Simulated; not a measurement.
# LiF (001) on BaMoO3(001): work function and capacitance, part 4 of 5

How does LiF (001) on BaMoO3(001) act as a gate dielectric or work-function layer?

Plane-wave DFT, PBE, built-in PAW.

So far, work function, upper face (eV): step 2 (the bare metal) 3.31; step 3 (19 atoms, units 1) 3.27; step 6 (23 atoms, units 2) 2.75.

### 9. Film on the metal, relaxed, 27 atoms, units 3

System of this step: 3 units of LiF (001) on BaMoO3(001). The cell holds 27 atoms: 3 Ba, 9 O, 3 Mo, 6 Li and 6 F. Cell: a = 4.030 Å, b = 4.030 Å, c = 34.366 Å, α = 90.0°, β = 90.0°, γ = 90.0°. Regions: metal, 15 atoms (3 Ba, 9 O and 3 Mo); film, 12 atoms (6 Li and 6 F). Vacuum lies along c.

The next thickness, treated alike, to see whether the work function has settled and what the added layers screen.

Input file input.yaml:

```yaml
crystal:
  lattice:
    - [4.0300000026, 0.0, 0.0]
    - [0.0, 4.0300000026, 0.0]
    - [0.0, 0.0, 34.3655446525]
  atoms:
    - { symbol: Ba, position: [0.0, 0.0, 0.2618902186] }
    - { symbol: O, position: [0.5, 0.5, 0.2618902186] }
    - { symbol: Mo, position: [0.5, 0.5, 0.3207866787] }
    - { symbol: O, position: [0.0, 0.5, 0.3207866787] }
    - { symbol: O, position: [0.5, 0.0, 0.3207866787] }
    - { symbol: Ba, position: [0.0, 0.0, 0.3796831388] }
    - { symbol: O, position: [0.5, 0.5, 0.3796831388] }
    - { symbol: Mo, position: [0.5, 0.5, 0.438579599] }
    - { symbol: O, position: [0.0, 0.5, 0.438579599] }
    - { symbol: O, position: [0.5, 0.0, 0.438579599] }
    - { symbol: Ba, position: [0.0, 0.0, 0.4974760591] }
    - { symbol: O, position: [0.5, 0.5, 0.4974760591] }
    - { symbol: Mo, position: [0.5, 0.5, 0.5563725192] }
    - { symbol: O, position: [0.0, 0.5, 0.5563725192] }
    - { symbol: O, position: [0.5, 0.0, 0.5563725192] }
    - { symbol: Li, position: [0.5, 0.0, 0.6208411614] }
    - { symbol: Li, position: [0.0, 0.5, 0.6208411614] }
    - { symbol: F, position: [0.5, 0.5, 0.6208411614] }
    - { symbol: F, position: [0.0, 0.0, 0.6208411614] }
    - { symbol: Li, position: [0.5, 0.5, 0.6794754714] }
    - { symbol: Li, position: [0.0, 0.0, 0.6794754714] }
    - { symbol: F, position: [0.5, 0.0, 0.6794754714] }
    - { symbol: F, position: [0.0, 0.5, 0.6794754714] }
    - { symbol: Li, position: [0.5, 0.0, 0.7381097814] }
    - { symbol: Li, position: [0.0, 0.5, 0.7381097814] }
    - { symbol: F, position: [0.5, 0.5, 0.7381097814] }
    - { symbol: F, position: [0.0, 0.0, 0.7381097814] }
kpoints:
  mp_grid: { grid: [8, 8, 1] }
hamiltonian:
  xc: pbe
scf:
  occupations: { method: fermi_dirac, width: 0.1 }
  convergence: { dr2_threshold: 1.0e-09 }
efield:
  axis: 3
  dipole_correction: true
  ramp_position: 0.97
  ramp_width: 0.06
relax:
  f_tol: 0.01
  max_steps: 90
  constraints: [{ sites: [0, 1, 2, 3, 4, 5, 6] }]
output:
  write_potential: true
  write_density: true
  volumetric_format: npy
```

Run with:

```
dft run input.yaml --threads 4 --pin off --max-ram 8192MiB --backend cpu --events-out ev --progress --plain --runs-dir out
```

Numbers of over 12 decimals in the logs are rounded to 6 here.

The log of the run:

```text
[...]
Crystal: 27 atoms, lattice volume = 558.127 Å³
Basis set: ecut = 420 eV, 10947 PW (Γ), exchange–correlation on 54×54×480 points (8 copies of the dense FFT grid, shifted against one another)
Bands: 120, of which v1, the nominal top of the filled ones, is band 93 counted from 1 (92 counted from 0)
Symmetry: 8 space group operations
[...]
- { symbol: F, position: [0, 0.0, 0.627445] }
    - { symbol: Li, position: [0.5, 0.5, 0.687220] }
    - { symbol: Li, position: [0, 0.0, 0.683460] }
    - { symbol: F, position: [0.5, 0.0, 0.684396] }
    - { symbol: F, position: [0, 0.5, 0.684396] }
    - { symbol: Li, position: [0.5, 0.0, 0.742858] }
    - { symbol: Li, position: [0, 0.5, 0.742858] }
    - { symbol: F, position: [0.5, 0.5, 0.744854] }
    - { symbol: F, position: [0, 0.0, 0.745144] }
[key lines of the parts left out:]
SCF converged after 9 iterations
Free energy (F): -43932.321817 eV
Fermi energy:    5.091770 eV
Dipole field:    D = -0.033190 V/Å  (p = -0.102372 e·Å, saw-weighted, corrected)
Work function:   Φ+ = 2.8287 eV   Φ− = 1.6875 eV
```

Wall time 9.5 min (4 threads of Intel Xeon at 2.50GHz (Skylake/Cascade Lake), shared host); peak memory 2 GiB.

Step by step:

```tsv
step	energy less that of the first step (eV)	largest force component (eV/Å)
1	0.0000	1.8164
2	-0.0974	0.7048
3	-0.1602	0.2684
4	-0.1816	0.1575
5	-0.1916	0.2211
6	-0.1942	0.1382
7	-0.1985	0.0521
8	-0.1988	0.0234
9	-0.1989	0.0100
```

Forces are held to the 8 operations that the run works with; a distortion that breaks them can't arise in this run.

The atoms that moved most (Å):

```tsv
atom	dx	dy	dz	length
Li20	0.000	0.000	0.266	0.266
F27	0.000	0.000	0.242	0.242
F26	0.000	0.000	0.232	0.232
F19	0.000	0.000	0.227	0.227
F22	0.000	0.000	0.169	0.169
F23	0.000	0.000	0.169	0.169
Li25	0.000	0.000	0.163	0.163
Li24	0.000	0.000	0.163	0.163
```

The relaxation took 9 steps and lowered the energy by 0.20 eV; the largest force on the free atoms ends at 0.0100 eV/Å.

The work function is now 2.83 eV, -0.49 eV from the bare metal.

### 10. Atoms held, 27 atoms, units 3, field 0.1 V/Å

Input file input.yaml:

```yaml
crystal:
  lattice:
    - [4.0300000026, 0.0, 0.0]
    - [0.0, 4.0300000026, 0.0]
    - [0.0, 0.0, 34.3655446525]
  atoms:
    - { symbol: Ba, position: [0.0, 0.0, 0.2618902186] }
    - { symbol: O, position: [0.5, 0.5, 0.2618902186] }
    - { symbol: Mo, position: [0.5, 0.5, 0.3207866787] }
    - { symbol: O, position: [0.0, 0.5, 0.3207866787] }
    - { symbol: O, position: [0.5, 0.0, 0.3207866787] }
    - { symbol: Ba, position: [0.0, 0.0, 0.3796831388] }
    - { symbol: O, position: [0.5, 0.5, 0.3796831388] }
    - { symbol: Mo, position: [0.5, 0.5, 0.4381613838] }
    - { symbol: O, position: [0.0, 0.5, 0.4383616087] }
    - { symbol: O, position: [0.5, 0.0, 0.4383616087] }
    - { symbol: Ba, position: [0.0, 0.0, 0.4997401292] }
    - { symbol: O, position: [0.5, 0.5, 0.4969617326] }
    - { symbol: Mo, position: [0.5, 0.5, 0.5547160418] }
    - { symbol: O, position: [0.0, 0.5, 0.5569857697] }
    - { symbol: O, position: [0.5, 0.0, 0.5569857697] }
    - { symbol: Li, position: [0.5, 0.0, 0.6220595307] }
    - { symbol: Li, position: [0.0, 0.5, 0.6220595307] }
    - { symbol: F, position: [0.5, 0.5, 0.6192722403] }
    - { symbol: F, position: [0.0, 0.0, 0.6274447852] }
    - { symbol: Li, position: [0.5, 0.5, 0.6872196366] }
    - { symbol: Li, position: [0.0, 0.0, 0.6834602316] }
    - { symbol: F, position: [0.5, 0.0, 0.6843963471] }
    - { symbol: F, position: [0.0, 0.5, 0.6843963471] }
    - { symbol: Li, position: [0.5, 0.0, 0.7428577466] }
    - { symbol: Li, position: [0.0, 0.5, 0.7428577466] }
    - { symbol: F, position: [0.5, 0.5, 0.7448541668] }
    - { symbol: F, position: [0.0, 0.0, 0.7451440239] }
kpoints:
  mp_grid: { grid: [8, 8, 1] }
hamiltonian:
  xc: pbe
scf:
  occupations: { method: fermi_dirac, width: 0.1 }
  convergence: { dr2_threshold: 1.0e-10 }
efield:
  axis: 3
  dipole_correction: true
  ramp_position: 0.97
  ramp_width: 0.06
  amplitude: 0.1
output:
  write_potential: true
  write_density: true
  volumetric_format: npy
```

The log of the run:

```text
[...]
Crystal: 27 atoms, lattice volume = 558.127 Å³
Basis set: ecut = 420 eV, 10947 PW (Γ)
Bands: 120, of which v1, the nominal top of the filled ones, is band 93 counted from 1 (92 counted from 0)
Symmetry: 8 space group operations
[...]
k-points: 15 of 64
[...]
k-point 0: bands = [... 89 lower, 1.4918, 3.0789, 3.1715, 3.4397, 3.4554, 3.4554, 4.4220, 4.4220, ... 23 higher]
  k-point 1: bands = [... 89 lower, 1.5526, 3.4429, 3.5407, 3.6092, 3.7691, 3.8951, 4.4337, 4.5299, ... 23 higher]
  k-point 2: bands = [... 89 lower, 1.6043, 3.4935, 4.3949, 4.4107, 4.5250, 4.5438, 4.7637, 4.9640, ... 23 higher]
  k-point 14: bands = [... 89 lower, 2.1966, 5.7153, 5.7153, 6.0635, 6.0635, 6.3474, 6.4263, 6.4263, ... 23 higher]
[key lines of the parts left out:]
SCF converged after 38 iterations
Free energy (F): -43932.319886 eV
Fermi energy:    4.904623 eV
Dipole field:    D = 0.024385 V/Å  (p = 0.075214 e·Å, saw-weighted, corrected)
```

The job ended after 4.3 min (4 threads; peak memory 2.2 GiB; 16 min of CPU time).

The dipole is 0.0752 e·Å.

### 11. Atoms held, 27 atoms, units 3, field -0.1 V/Å

Changes to input.yaml since step 10:

```diff
@@ -45,3 +45,3 @@
   ramp_width: 0.06
-  amplitude: 0.1
+  amplitude: -0.1
 output:
```

The log of the run:

```text
[...]
Crystal: 27 atoms, lattice volume = 558.127 Å³
Basis set: ecut = 420 eV, 10947 PW (Γ)
Bands: 120, of which v1, the nominal top of the filled ones, is band 93 counted from 1 (92 counted from 0)
Symmetry: 8 space group operations
[...]
k-points: 15 of 64
[...]
k-point 0: bands = [... 89 lower, 1.8438, 3.4447, 3.5367, 3.8051, 3.8156, 3.8156, 4.7810, 4.7810, ... 23 higher]
  k-point 1: bands = [... 89 lower, 1.8976, 3.8045, 3.9052, 3.9741, 4.1297, 4.2590, 4.7929, 4.8889, ... 23 higher]
  k-point 2: bands = [... 89 lower, 1.9489, 3.8545, 4.7567, 4.7758, 4.8863, 4.9067, 5.1269, 5.3233, ... 23 higher]
  k-point 14: bands = [... 89 lower, 2.5476, 6.0782, 6.0782, 6.4248, 6.4248, 6.7114, 6.7871, 6.7871, ... 23 higher]
[key lines of the parts left out:]
SCF converged after 30 iterations
Free energy (F): -43932.340130 eV
Fermi energy:    5.272943 eV
Dipole field:    D = -0.089527 V/Å  (p = -0.276136 e·Å, saw-weighted, corrected)
```

Wall time 3.8 min (4 threads); peak memory 2.2 GiB; 14 min of CPU time.

The dipole is -0.276 e·Å.

### 12. Film on the metal, relaxed, 35 atoms, units 5

System of this step: 5 units of LiF (001) on BaMoO3(001). The cell holds 35 atoms: 3 Ba, 9 O, 3 Mo, 10 Li and 10 F. Cell: a = 4.030 Å, b = 4.030 Å, c = 38.396 Å, α = 90.0°, β = 90.0°, γ = 90.0°. Regions: metal, 15 atoms (3 Ba, 9 O and 3 Mo); film, 20 atoms (10 Li and 10 F). Vacuum lies along c.

The next thickness, treated alike, to see whether the work function has settled and what the added layers screen.

Input file input.yaml:

```yaml
crystal:
  lattice:
    - [4.0300000026, 0.0, 0.0]
    - [0.0, 4.0300000026, 0.0]
    - [0.0, 0.0, 38.3955446525]
  atoms:
    - { symbol: Ba, position: [0.0, 0.0, 0.2344021964] }
    - { symbol: O, position: [0.5, 0.5, 0.2344021964] }
    - { symbol: Mo, position: [0.5, 0.5, 0.2871168785] }
    - { symbol: O, position: [0.0, 0.5, 0.2871168785] }
    - { symbol: O, position: [0.5, 0.0, 0.2871168785] }
    - { symbol: Ba, position: [0.0, 0.0, 0.3398315606] }
    - { symbol: O, position: [0.5, 0.5, 0.3398315606] }
    - { symbol: Mo, position: [0.5, 0.5, 0.3925462427] }
    - { symbol: O, position: [0.0, 0.5, 0.3925462427] }
    - { symbol: O, position: [0.5, 0.0, 0.3925462427] }
    - { symbol: Ba, position: [0.0, 0.0, 0.4452609248] }
    - { symbol: O, position: [0.5, 0.5, 0.4452609248] }
    - { symbol: Mo, position: [0.5, 0.5, 0.4979756069] }
    - { symbol: O, position: [0.0, 0.5, 0.4979756069] }
    - { symbol: O, position: [0.5, 0.0, 0.4979756069] }
    - { symbol: Li, position: [0.5, 0.0, 0.5556776143] }
    - { symbol: Li, position: [0.0, 0.5, 0.5556776143] }
    - { symbol: F, position: [0.5, 0.5, 0.5556776143] }
    - { symbol: F, position: [0.0, 0.0, 0.5556776143] }
    - { symbol: Li, position: [0.5, 0.5, 0.6081576616] }
    - { symbol: Li, position: [0.0, 0.0, 0.6081576616] }
    - { symbol: F, position: [0.5, 0.0, 0.6081576616] }
    - { symbol: F, position: [0.0, 0.5, 0.6081576616] }
    - { symbol: Li, position: [0.5, 0.0, 0.6606377089] }
    - { symbol: Li, position: [0.0, 0.5, 0.6606377089] }
    - { symbol: F, position: [0.5, 0.5, 0.6606377089] }
    - { symbol: F, position: [0.0, 0.0, 0.6606377089] }
    - { symbol: Li, position: [0.5, 0.5, 0.7131177562] }
    - { symbol: Li, position: [0.0, 0.0, 0.7131177562] }
    - { symbol: F, position: [0.5, 0.0, 0.7131177562] }
    - { symbol: F, position: [0.0, 0.5, 0.7131177562] }
    - { symbol: Li, position: [0.5, 0.0, 0.7655978036] }
    - { symbol: Li, position: [0.0, 0.5, 0.7655978036] }
    - { symbol: F, position: [0.5, 0.5, 0.7655978036] }
    - { symbol: F, position: [0.0, 0.0, 0.7655978036] }
kpoints:
  mp_grid: { grid: [8, 8, 1] }
hamiltonian:
  xc: pbe
scf:
  occupations: { method: fermi_dirac, width: 0.1 }
  convergence: { dr2_threshold: 1.0e-09 }
efield:
  axis: 3
  dipole_correction: true
  ramp_position: 0.97
  ramp_width: 0.06
relax:
  f_tol: 0.01
  max_steps: 90
  constraints: [{ sites: [0, 1, 2, 3, 4, 5, 6] }]
output:
  write_potential: true
  write_density: true
  volumetric_format: npy
```

The log of the run:

```text
[...]
Crystal: 35 atoms, lattice volume = 623.578 Å³
Basis set: ecut = 420 eV, 12209 PW (Γ), exchange–correlation on 54×54×540 points (8 copies of the dense FFT grid, shifted against one another)
Bands: 148, of which v1, the nominal top of the filled ones, is band 113 counted from 1 (112 counted from 0)
Symmetry: 8 space group operations
[...]
- { symbol: F, position: [0, 0.0, 0.666394] }
    - { symbol: Li, position: [0.5, 0.5, 0.720091] }
    - { symbol: Li, position: [0, 0.0, 0.719824] }
    - { symbol: F, position: [0.5, 0.0, 0.719640] }
    - { symbol: F, position: [0, 0.5, 0.719640] }
    - { symbol: Li, position: [0.5, 0.0, 0.771771] }
    - { symbol: Li, position: [0, 0.5, 0.771771] }
    - { symbol: F, position: [0.5, 0.5, 0.773540] }
    - { symbol: F, position: [0, 0.0, 0.773553] }
[key lines of the parts left out:]
SCF converged after 8 iterations
Free energy (F): -47996.997160 eV
Fermi energy:    5.191300 eV
Dipole field:    D = -0.029393 V/Å  (p = -0.101291 e·Å, saw-weighted, corrected)
Work function:   Φ+ = 2.8162 eV   Φ− = 1.6864 eV
```

Elapsed: 11 min, on 4 threads; peak memory 2.6 GiB; 43 min of CPU time.

Step by step:

```tsv
step	energy less that of the first step (eV)	largest force component (eV/Å)
1	0.0000	1.8165
2	-0.0944	0.7117
3	-0.1616	0.2493
4	-0.1838	0.1445
5	-0.1996	0.0683
6	-0.2029	0.0136
7	-0.2030	0.0147
8	-0.2030	0.0042
```

The run keeps the 8 symmetry operations that it works with, so distortions that break them were not tested.

The atoms that moved most (Å):

```tsv
atom	dx	dy	dz	length
F35	0.000	0.000	0.305	0.305
F34	0.000	0.000	0.305	0.305
Li28	0.000	0.000	0.268	0.268
Li29	0.000	0.000	0.257	0.257
Li20	0.000	0.000	0.251	0.251
F30	0.000	0.000	0.250	0.250
F31	0.000	0.000	0.250	0.250
Li32	0.000	0.000	0.237	0.237
```

Running mean over 4.048 and then 2.015 Å of the planar mean; the ramp of the sawtooth is left out. Table of electron's electrostatic potential energy less the Fermi level by z:

```tsv
z (Å)	electron's electrostatic potential energy less the Fermi level (eV)
4	1.59
5	1.43
6	0.709
7	-1.26
8	-3.58
9	-6.18
10	-8.26
11	-8.70
12	-8.71
13	-8.68
14	-8.58
15	-8.47
16	-8.53
17	-8.54
18	-8.09
19	-7.19
20	-6.23
21	-4.83
22	-4.00
23	-4.01
24	-4.02
25	-4.13
26	-4.16
27	-4.19
28	-4.13
29	-3.49
30	-1.83
31	-0.103
32	1.59
33	2.71
34	2.81
```

The relaxation took 8 steps and lowered the energy by 0.20 eV; the largest force on the free atoms ends at 0.0042 eV/Å.

By hand: a sheet of dipoles makes a step −p/(ε₀A) in the electron's potential. With e/ε₀ = 180.95 V·Å, p = -0.1013 e·Å and A = 16.24 Å², that is −180.95 × (-0.1013) / 16.24 = +1.129 eV, and the two vacuum levels of the run differ by +1.130 eV.

The work function is now 2.82 eV, -0.50 eV from the bare metal.

### 13. Single point, 35 atoms, units 5, field 0.1 V/Å

Input file input.yaml:

```yaml
crystal:
  lattice:
    - [4.0300000026, 0.0, 0.0]
    - [0.0, 4.0300000026, 0.0]
    - [0.0, 0.0, 38.3955446525]
  atoms:
    - { symbol: Ba, position: [0.0, 0.0, 0.2344021964] }
    - { symbol: O, position: [0.5, 0.5, 0.2344021964] }
    - { symbol: Mo, position: [0.5, 0.5, 0.2871168785] }
    - { symbol: O, position: [0.0, 0.5, 0.2871168785] }
    - { symbol: O, position: [0.5, 0.0, 0.2871168785] }
    - { symbol: Ba, position: [0.0, 0.0, 0.3398315606] }
    - { symbol: O, position: [0.5, 0.5, 0.3398315606] }
    - { symbol: Mo, position: [0.5, 0.5, 0.3921743367] }
    - { symbol: O, position: [0.0, 0.5, 0.3923512162] }
    - { symbol: O, position: [0.5, 0.0, 0.3923512162] }
    - { symbol: Ba, position: [0.0, 0.0, 0.4472936447] }
    - { symbol: O, position: [0.5, 0.5, 0.4448051182] }
    - { symbol: Mo, position: [0.5, 0.5, 0.4965001875] }
    - { symbol: O, position: [0.0, 0.5, 0.4985186584] }
    - { symbol: O, position: [0.5, 0.0, 0.4985186584] }
    - { symbol: Li, position: [0.5, 0.0, 0.5567601185] }
    - { symbol: Li, position: [0.0, 0.5, 0.5567601185] }
    - { symbol: F, position: [0.5, 0.5, 0.5542868095] }
    - { symbol: F, position: [0.0, 0.0, 0.5614799339] }
    - { symbol: Li, position: [0.5, 0.5, 0.6147023962] }
    - { symbol: Li, position: [0.0, 0.0, 0.6115021816] }
    - { symbol: F, position: [0.5, 0.0, 0.6125692123] }
    - { symbol: F, position: [0.0, 0.5, 0.6125692123] }
    - { symbol: Li, position: [0.5, 0.0, 0.6661787134] }
    - { symbol: Li, position: [0.0, 0.5, 0.6661787134] }
    - { symbol: F, position: [0.5, 0.5, 0.6662615169] }
    - { symbol: F, position: [0.0, 0.0, 0.6663943426] }
    - { symbol: Li, position: [0.5, 0.5, 0.7200906565] }
    - { symbol: Li, position: [0.0, 0.0, 0.7198238126] }
    - { symbol: F, position: [0.5, 0.0, 0.7196397984] }
    - { symbol: F, position: [0.0, 0.5, 0.7196397984] }
    - { symbol: Li, position: [0.5, 0.0, 0.7717713167] }
    - { symbol: Li, position: [0.0, 0.5, 0.7717713167] }
    - { symbol: F, position: [0.5, 0.5, 0.7735395594] }
    - { symbol: F, position: [0.0, 0.0, 0.773553217] }
kpoints:
  mp_grid: { grid: [8, 8, 1] }
hamiltonian:
  xc: pbe
scf:
  occupations: { method: fermi_dirac, width: 0.1 }
  convergence: { dr2_threshold: 1.0e-10 }
efield:
  axis: 3
  dipole_correction: true
  ramp_position: 0.97
  ramp_width: 0.06
  amplitude: 0.1
output:
  write_potential: true
  write_density: true
  volumetric_format: npy
```

The log of the run:

```text
[...]
Crystal: 35 atoms, lattice volume = 623.578 Å³
Basis set: ecut = 420 eV, 12209 PW (Γ)
Bands: 148, of which v1, the nominal top of the filled ones, is band 113 counted from 1 (112 counted from 0)
Symmetry: 8 space group operations
[...]
k-points: 15 of 64
[...]
k-point 0: bands = [... 109 lower, 1.5268, 3.1137, 3.2064, 3.4746, 3.4899, 3.4899, 4.4562, 4.4562, ... 31 higher]
  k-point 1: bands = [... 109 lower, 1.5874, 3.4774, 3.5754, 3.6440, 3.8038, 3.9299, 4.4680, 4.5643, ... 31 higher]
  k-point 2: bands = [... 109 lower, 1.6390, 3.5280, 4.4294, 4.4454, 4.5599, 4.5784, 4.7986, 4.9986, ... 31 higher]
  k-point 14: bands = [... 109 lower, 2.2311, 5.7502, 5.7502, 6.0982, 6.0982, 6.3822, 6.4610, 6.4610, ... 31 higher]
[key lines of the parts left out:]
SCF converged after 35 iterations
Free energy (F): -47996.995947 eV
Fermi energy:    4.939322 eV
Dipole field:    D = 0.027455 V/Å  (p = 0.094614 e·Å, saw-weighted, corrected)
```

The job ended after 4.5 min (4 threads; peak memory 2.9 GiB).

The dipole is 0.0946 e·Å.

### 14. Atoms held, 35 atoms, units 5, field -0.1 V/Å

Changes to input.yaml since step 13:

```diff
@@ -53,3 +53,3 @@
   ramp_width: 0.06
-  amplitude: 0.1
+  amplitude: -0.1
 output:
```

The log of the run:

```text
[...]
Crystal: 35 atoms, lattice volume = 623.578 Å³
Basis set: ecut = 420 eV, 12209 PW (Γ)
Bands: 148, of which v1, the nominal top of the filled ones, is band 113 counted from 1 (112 counted from 0)
Symmetry: 8 space group operations
[...]
k-points: 15 of 64
[...]
k-point 0: bands = [... 109 lower, 2.0117, 3.6126, 3.7047, 3.9731, 3.9832, 3.9832, 4.9482, 4.9482, ... 31 higher]
  k-point 1: bands = [... 109 lower, 2.0646, 3.9721, 4.0730, 4.1421, 4.2974, 4.4270, 4.9602, 5.0563, ... 31 higher]
  k-point 2: bands = [... 109 lower, 2.1158, 4.0220, 4.9242, 4.9436, 5.0543, 5.0744, 5.2949, 5.4909, ... 31 higher]
  k-point 14: bands = [... 109 lower, 2.7152, 6.2462, 6.2462, 6.5925, 6.5925, 6.8792, 6.9547, 6.9547, ... 31 higher]
[key lines of the parts left out:]
SCF converged after 38 iterations
Free energy (F): -47997.016137 eV
Fermi energy:    5.440794 eV
Dipole field:    D = -0.085655 V/Å  (p = -0.295177 e·Å, saw-weighted, corrected)
```

Elapsed: 5.7 min, on 4 threads; peak memory 2.9 GiB.

The dipole is -0.295 e·Å.

### 15. Work function against thickness

This step: plane-wave DFT, PBE, built-in PAW; work function against the film's thickness.

The runs are now put side by side.

Work function, upper face against units of the film:

```tsv
units of the film	work function, upper face (eV)
0.00	3.31
1.00	3.27
2.00	2.75
3.00	2.83
5.00	2.82
```

The dipole along the normal by units of the film:

```tsv
units of the film	dipole along the normal (e·Å)
0.00	-0.145
1.00	-0.142
2.00	-0.0952
3.00	-0.102
5.00	-0.101
```

(Continued in part 5 of 5.)

[Logs are printed without paths, hosts, clocks, repeated set-up lines and the standing remarks that a program may print on its own settings, such as how far it seeks lower states.]

[Hosts, paths, dates, database ids (printed as entryN), source tags and the programs' standing remarks are cut or masked in the printed files.]

[Maps of the electrostatic potential energy from the program leave out the sawtooth potential of an applied field or a dipole correction, so their vacuum need not be flat; planar profiles and work functions include it.]
